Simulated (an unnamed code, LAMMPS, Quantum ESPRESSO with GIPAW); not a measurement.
# 29Si and 27Al NMR of a model of silicon aluminium oxynitride glass, part 2 of 3

LAMMPS, the unnamed code and Quantum ESPRESSO with GIPAW; PBE.

So far: A classical quench; Relaxation by DFT.

### 3. Field gradients

Nuclei with spin above ½ feel the field gradient, which sets the width and offset of their lines. It is a ground-state property, so one SCF run gives it.

This step: DFT, PBE, plane waves, PAW, scalar-relativistic, field gradients; PAW set soft_1, on the relaxed atoms.

Input file input.yaml:

```yaml
crystal:
  lattice:
    - [7.24022978, -0.01159386, 0.116011]
    - [-0.01159386, 7.0368365, -0.18505542]
    - [0.116011, -0.18505542, 6.88190538]
  atoms:
    - { symbol: Si, position: [0.91005518, 0.03899194, 0.47053334] }
    - { symbol: Si, position: [0.25351917, 0.73992239, 0.84977131] }
    - { symbol: Si, position: [0.17440089, 0.33258313, 0.30823395] }
    - { symbol: Si, position: [0.31214861, 0.07491824, 0.58714645] }
    - { symbol: Si, position: [0.47947369, 0.47949243, 0.55798188] }
    - { symbol: Al, position: [0.84379209, 0.62065611, 0.28666909] }
    - { symbol: Al, position: [0.22415967, 0.75273758, 0.33656067] }
    - { symbol: Ca, position: [0.54901202, 0.97920046, 0.1366399] }
    - { symbol: Ca, position: [0.04774355, 0.24453914, 0.88340603] }
    - { symbol: Ca, position: [0.82643037, 0.73104924, 0.74700111] }
    - { symbol: Ca, position: [0.48773801, 0.47735192, 0.0640922] }
    - { symbol: O, position: [0.45396851, 0.62179365, 0.76160423] }
    - { symbol: O, position: [0.39645507, 0.92277643, 0.41798899] }
    - { symbol: O, position: [0.99707366, 0.43004912, 0.20806613] }
    - { symbol: O, position: [0.30280242, 0.74463873, 0.0847045] }
    - { symbol: O, position: [0.77550271, 0.10582532, 0.30296857] }
    - { symbol: O, position: [0.08965026, 0.58542812, 0.81319243] }
    - { symbol: O, position: [0.83127189, 0.04849403, 0.70266332] }
    - { symbol: O, position: [0.29502964, 0.22905582, 0.12371084] }
    - { symbol: O, position: [0.45497908, 0.26078774, 0.63636503] }
    - { symbol: O, position: [0.71830638, 0.68313779, 0.08387453] }
    - { symbol: O, position: [0.68860683, 0.53465257, 0.48125729] }
    - { symbol: "N", position: [0.98426298, 0.80440041, 0.41289171] }
    - { symbol: "N", position: [0.31840387, 0.51593025, 0.39164628] }
    - { symbol: "N", position: [0.11660385, 0.18295126, 0.49142886] }
    - { symbol: "N", position: [0.24874359, 0.96607016, 0.78844037] }
  symmetry: { detect: false }
kpoints:
  mp_grid: { grid: [2, 2, 2] }
scf:
  occupations: { method: fixed }
hamiltonian:
  xc: pbe
  pseudopotentials: { kind: paw, frozen_core: stored, paw: { folder: soft_1 } }
output:
  forces: true
  stress: true
  efg:
    quadrupole_moments_barn: { Al: 0.1466, Ca: -0.0408, O: -0.02558, "N": 0.02044 }
  write_density: true
  write_potential: true
  elf: true
  volumetric_format: npy
```

On the command line:

```sh
> dft run input.yaml --threads 4 --pin off --max-ram 14336MiB --backend cpu --events-out ev --progress --plain --runs-dir out
```

Log:

```text
[... set-up, SCF cycles and energies left out ...]
--- PAW observables at the nuclei: V_zz in 10²¹ V/m², potentials from the cell's mean, atoms counted from 1 ---
  atom   1  Si V_zz =    -2.467133   η = 0.9266   by run symmetry: not_imposed
            electrostatic potential = -1357.897541 V   contact ρ = none
  atom   2  Si V_zz =    -5.525899   η = 0.7545   by run symmetry: not_imposed
            electrostatic potential = -1357.215651 V   contact ρ = none
  atom   3  Si V_zz =    -1.719433   η = 0.2047   by run symmetry: not_imposed
            electrostatic potential = -1357.515427 V   contact ρ = none
  atom   4  Si V_zz =    -3.280467   η = 0.7971   by run symmetry: not_imposed
            electrostatic potential = -1357.234356 V   contact ρ = none
  atom   5  Si V_zz =    +2.535461   η = 0.9938   by run symmetry: not_imposed
            electrostatic potential = -1356.529088 V   contact ρ = none
  atom   6  Al V_zz =    -2.567738   η = 0.6960   by run symmetry: not_imposed   C_q = -9.1020 MHz
            electrostatic potential = -1228.352492 V   contact ρ = none
  atom   7  Al V_zz =    -3.224334   η = 0.5049   by run symmetry: not_imposed   C_q = -11.4295 MHz
            electrostatic potential = -1228.193012 V   contact ρ = none
  atom   8  Ca V_zz =    -4.429963   η = 0.8379   by run symmetry: not_imposed   C_q = +4.3703 MHz
            electrostatic potential = -2213.920698 V   contact ρ = none
  atom   9  Ca V_zz =    -4.524848   η = 0.9443   by run symmetry: not_imposed   C_q = +4.4639 MHz
            electrostatic potential = -2213.355560 V   contact ρ = none
  atom  10  Ca V_zz =    -2.482433   η = 0.8517   by run symmetry: not_imposed   C_q = +2.4490 MHz
            electrostatic potential = -2214.086191 V   contact ρ = none
  atom  11  Ca V_zz =    -8.480824   η = 0.2382   by run symmetry: not_imposed   C_q = +8.3667 MHz
            electrostatic potential = -2213.732346 V   contact ρ = none
  atom  12  O  V_zz =    +7.450699   η = 0.5786   by run symmetry: not_imposed   C_q = -4.6084 MHz
            electrostatic potential = -620.361675 V   contact ρ = none
  atom  13  O  V_zz =    +5.240569   η = 0.8979   by run symmetry: not_imposed   C_q = -3.2414 MHz
            electrostatic potential = -621.298640 V   contact ρ = none
  atom  14  O  V_zz =    +6.176165   η = 0.7707   by run symmetry: not_imposed   C_q = -3.8201 MHz
            electrostatic potential = -621.391792 V   contact ρ = none
  atom  15  O  V_zz =    +6.027868   η = 0.3769   by run symmetry: not_imposed   C_q = -3.7284 MHz
            electrostatic potential = -621.100825 V   contact ρ = none
  atom  16  O  V_zz =    +6.073210   η = 0.3490   by run symmetry: not_imposed   C_q = -3.7564 MHz
            electrostatic potential = -622.743313 V   contact ρ = none
  atom  17  O  V_zz =    +6.084904   η = 0.4728   by run symmetry: not_imposed   C_q = -3.7636 MHz
            electrostatic potential = -622.017469 V   contact ρ = none
  atom  18  O  V_zz =    +6.013303   η = 0.3425   by run symmetry: not_imposed   C_q = -3.7194 MHz
            electrostatic potential = -622.263759 V   contact ρ = none
  atom  19  O  V_zz =    +4.428737   η = 0.6931   by run symmetry: not_imposed   C_q = -2.7393 MHz
            electrostatic potential = -621.805631 V   contact ρ = none
  atom  20  O  V_zz =    +9.191666   η = 0.3411   by run symmetry: not_imposed   C_q = -5.6852 MHz
            electrostatic potential = -620.629337 V   contact ρ = none
  atom  21  O  V_zz =    +3.027774   η = 0.8317   by run symmetry: not_imposed   C_q = -1.8727 MHz
            electrostatic potential = -622.070013 V   contact ρ = none
  atom  22  O  V_zz =    +7.179988   η = 0.4682   by run symmetry: not_imposed   C_q = -4.4410 MHz
            electrostatic potential = -621.003783 V   contact ρ = none
  atom  23  N  V_zz =    -2.438171   η = 0.8546   by run symmetry: not_imposed   C_q = -1.2050 MHz
            electrostatic potential = -514.435097 V   contact ρ = none
  atom  24  N  V_zz =    -2.833501   η = 0.8527   by run symmetry: not_imposed   C_q = -1.4004 MHz
            electrostatic potential = -513.817571 V   contact ρ = none
  atom  25  N  V_zz =    -3.620587   η = 0.1762   by run symmetry: not_imposed   C_q = -1.7894 MHz
            electrostatic potential = -513.653009 V   contact ρ = none
  atom  26  N  V_zz =    +3.477607   η = 0.3175   by run symmetry: not_imposed   C_q = +1.7188 MHz
            electrostatic potential = -514.482530 V   contact ρ = none
--- Band table (eV; the first three rows and the last of 8) ---
[...]
```

Wall time 9.7 s (4 threads of Arm Neoverse V1, shared host); peak memory 1.1 GiB; 37 s of CPU time.

The largest coupling is 11.4 MHz, on Al7 (Al[4]).

Valence density in the ac plane at fractional y = 0.731, with atoms of Si and Al and Ca and O within 0.2 Å of it. It is the smooth field of the valence electrons, not physical close to the nuclei.

Ten steps, logarithmic in the rise over the least value, from '_' (0.0 e/Å³) to '@' (6.9 e/Å³), each cell a mean:
```
__..::--==++++==--..__..::--==--::..____
..::------------::::....__..::----::....
::--====::::----==----..__..--++****==::
::--====--::--==++++==::....++%%@@%%**--
::::----------==++++==::..::++%%@@@@##==
....::::::::::--====--::....++%%@@%%##--
..__............::::....____::++****==::
....______________..________..::----::::
--::......__..______________......::----
++==--::..........________......::--==++
**++==::..::::::....________....::==++##
**++==::....::::....________....::==**##
++==--::__....::..__________....::--++++
----::....::::::..________..::::::::--==
::....::--====--::____..::--==----::::::
____..--++####**--......--++****==::....
____..--**%%@@%%++::..::==##%%%%++--..__
____..--**@@@@%%++::..::==##@@%%++--..__
____..--++##%%**==::....--++##**==::____
```
Columns run along a (7.2 Å), rows up along c (6.9 Å). Atoms in or near the plane, at fractional coordinates: Si at (0.25, 0.85), Al at (0.22, 0.34), Ca at (0.83, 0.75), O at (0.30, 0.08).

Electrostatic potential energy in the ac plane at fractional y = 0.731, with atoms of Si and Al and Ca and O within 0.2 Å of it. With pseudopotentials it is smooth inside the atoms' cores, unlike the true potential.

Ten even steps from '0' (-32 eV) to '9' (11 eV), each cell a mean:
```
99874357999999999999
99731115899999887889
99723613899998753368
99731204789998500027
99863237889998400016
99988788999998510027
99999999999998752368
99999999999999887789
99999999999999999999
89987789999999999997
47765568999999998873
37668757999999987763
78679957999999875667
98657657999999875568
99865578999999987678
99987437999997568889
99996002899993128999
99996001899993027999
99997314999997469999
```
Columns run along a (7.2 Å; values clipped at the 3rd and 97th percentile), rows up along c (6.9 Å). Atoms in or near the plane, at fractional coordinates: Si at (0.25, 0.85), Al at (0.22, 0.34), Ca at (0.83, 0.75), O at (0.30, 0.08).

### 4. Ground state in pw.x

The magnetic response is built on the occupied wave functions of its own program, converged tightly since errors pass straight into the currents.

A patched development version of Quantum ESPRESSO. The PAW files were made with ld1.x from the pslibrary 1.0.0 recipes, with GIPAW reconstruction switched on.

Input file scf.in:

```
&control
  calculation = 'scf'
  prefix = 'x'
  outdir = './tmp/'
  pseudo_dir = './'
/
&system
  ibrav = 0
  nat = 26
  ntyp = 5
  ecutwfc = 50
  ecutrho = 340
  nbnd = 76
  nosym = .true.
/
&electrons
  conv_thr = 1.0d-09
  mixing_beta = 0.7
  electron_maxstep = 100
/
ATOMIC_SPECIES
  Si 28.085 Si.pbe-n-kjpaw_psl.1.0.0-gipaw.UPF
  Al 26.982 Al.pbe-n-kjpaw_psl.1.0.0-gipaw.UPF
  Ca 40.078 Ca.pbe-spn-kjpaw_psl.1.0.0-gipaw.UPF
  O 15.999 O.pbe-n-kjpaw_psl.1.0.0-gipaw.UPF
  N 14.007 N.pbe-n-kjpaw_psl.1.0.0-gipaw.UPF
CELL_PARAMETERS angstrom
  7.24022978 -0.01159386 0.11601100
  -0.01159386 7.03683650 -0.18505542
  0.11601100 -0.18505542 6.88190538
ATOMIC_POSITIONS crystal
  Si 0.91005518 0.03899194 0.47053334
  Si 0.25351917 0.73992239 0.84977131
  Si 0.17440089 0.33258313 0.30823395
  Si 0.31214861 0.07491824 0.58714645
  Si 0.47947369 0.47949243 0.55798188
  Al 0.84379209 0.62065611 0.28666909
  Al 0.22415967 0.75273758 0.33656067
  Ca 0.54901202 0.97920046 0.13663990
  Ca 0.04774355 0.24453914 0.88340603
  Ca 0.82643037 0.73104924 0.74700111
  Ca 0.48773801 0.47735192 0.06409220
  O 0.45396851 0.62179365 0.76160423
  O 0.39645507 0.92277643 0.41798899
  O 0.99707366 0.43004912 0.20806613
  O 0.30280242 0.74463873 0.08470450
  O 0.77550271 0.10582532 0.30296857
  O 0.08965026 0.58542812 0.81319243
  O 0.83127189 0.04849403 0.70266332
  O 0.29502964 0.22905582 0.12371084
  O 0.45497908 0.26078774 0.63636503
  O 0.71830638 0.68313779 0.08387453
  O 0.68860683 0.53465257 0.48125729
  N 0.98426298 0.80440041 0.41289171
  N 0.31840387 0.51593025 0.39164628
  N 0.11660385 0.18295126 0.49142886
  N 0.24874359 0.96607016 0.78844037
K_POINTS automatic
  2 2 2 1 1 1
```

On the command line:

```sh
> mpirun -np 4 pw.x -nk 2 -in scf.in > scf.out
```

Log:

```text
bravais-lattice index     =            0
     lattice parameter (alat)  =      13.6838  a.u.
     unit-cell volume          =    2363.7958 (a.u.)^3
     number of atoms/cell      =           26
     number of atomic types    =            5
     number of electrons       =       152.00
     number of Kohn-Sham states=           76
     kinetic-energy cutoff     =      50.0000  Ry
     charge density cutoff     =     340.0000  Ry
     scf convergence threshold =      1.0E-09
     mixing beta               =       0.7000
     number of iterations used =            8  plain     mixing
     Exchange-correlation= SLA-PW-PBX-PBC
                           (   1   4   3   4   0   0   0)
[...]
Si                4.00    28.08500     Si( 1.00)
     Al                3.00    26.98200     Al( 1.00)
     Ca               10.00    40.07800     Ca( 1.00)
     O                 6.00    15.99900     O ( 1.00)
     N                 5.00    14.00700     N ( 1.00)

     No symmetry found
[...]
number of k points=     4
[...]
Dense  grid:   250163 G-vectors     FFT dimensions: (  81,  80,  80)

     Smooth grid:   112857 G-vectors     FFT dimensions: (  64,  60,  60)

     Check: negative core charge=   -0.000004

     Initial potential from superposition of free atoms

     starting charge     151.9732, renormalised to     152.0000
     Starting wfcs are  120 randomized atomic wfcs

     Self-consistent Calculation

     iteration #  1     ecut=    50.00 Ry     beta= 0.70
     Davidson diagonalization with overlap
     ethr =  1.00E-02,  avg # of iterations =  2.0

     total energy              =   -1415.23639952 Ry
     estimated scf accuracy    <       9.10268023 Ry

     iteration #  2     ecut=    50.00 Ry     beta= 0.70
     Davidson diagonalization with overlap
     ethr =  5.99E-03,  avg # of iterations =  7.0

     total energy              =   -1419.40995881 Ry
     estimated scf accuracy    <       6.76972523 Ry

     iteration #  3     ecut=    50.00 Ry     beta= 0.70
     Davidson diagonalization with overlap
     ethr =  4.45E-03,  avg # of iterations =  2.8

     total energy              =   -1419.51391334 Ry
     estimated scf accuracy    <       1.44490961 Ry

     iteration #  4     ecut=    50.00 Ry     beta= 0.70
     Davidson diagonalization with overlap
     ethr =  9.51E-04,  avg # of iterations =  7.2

     total energy              =   -1420.81878249 Ry
     estimated scf accuracy    <       0.97674104 Ry

     iteration #  5     ecut=    50.00 Ry     beta= 0.70
     Davidson diagonalization with overlap
     ethr =  6.43E-04,  avg # of iterations =  1.0

     total energy              =   -1420.46855260 Ry
     estimated scf accuracy    <       0.51706657 Ry

     iteration #  6     ecut=    50.00 Ry     beta= 0.70
     Davidson diagonalization with overlap
     ethr =  3.40E-04,  avg # of iterations =  9.8

     total energy              =   -1421.15921536 Ry
     estimated scf accuracy    <       2.50336217 Ry

[...]
total energy              =   -1420.83903003 Ry
[...]
iteration # 30     ecut=    50.00 Ry     beta= 0.70
     Davidson diagonalization with overlap
     ethr =  4.88E-11,  avg # of iterations =  4.0

     total energy              =   -1420.83903005 Ry
     estimated scf accuracy    <       0.00000001 Ry

     iteration # 31     ecut=    50.00 Ry     beta= 0.70
     Davidson diagonalization with overlap
     ethr =  8.82E-12,  avg # of iterations =  5.8

     total energy              =   -1420.83903006 Ry
     estimated scf accuracy    <          1.5E-09 Ry

     iteration # 32     ecut=    50.00 Ry     beta= 0.70
     Davidson diagonalization with overlap
     ethr =  9.85E-13,  avg # of iterations =  8.5

     End of self-consistent calculation
     [one-electron energies left out]

!    total energy              =   -1420.83903006 Ry
     total all-electron energy =    -11411.448904 Ry
     estimated scf accuracy    <          5.0E-10 Ry

     The total energy is the sum of the following terms:
     one-electron contribution =    -303.96211639 Ry
     hartree contribution      =     235.27792157 Ry
     xc contribution           =    -192.45711177 Ry
     ewald contribution        =    -535.29043131 Ry
     one-center paw contrib.   =    -624.40729217 Ry

     convergence has been achieved in  32 iterations
[...]
JOB DONE.
```

(Part 2 of 3 ends here.)

[Banner, clock, file and message-heading lines were taken out of the pw.x and gipaw.x logs.]

[Logs are printed without paths, hosts, clocks, repeated set-up lines and the standing remarks that a program may print on its own settings, such as how far it seeks lower states.]

[Hosts, paths, dates, database ids (printed as entryN), source tags and the programs' standing remarks are cut or masked in the printed files.]

[Where a shifted k mesh is named, it is that of the shielding runs; field gradients and relaxations by the unnamed code can have run on the unshifted mesh.]

[This study's Quantum ESPRESSO runs used a patched development version (8.0dev).]
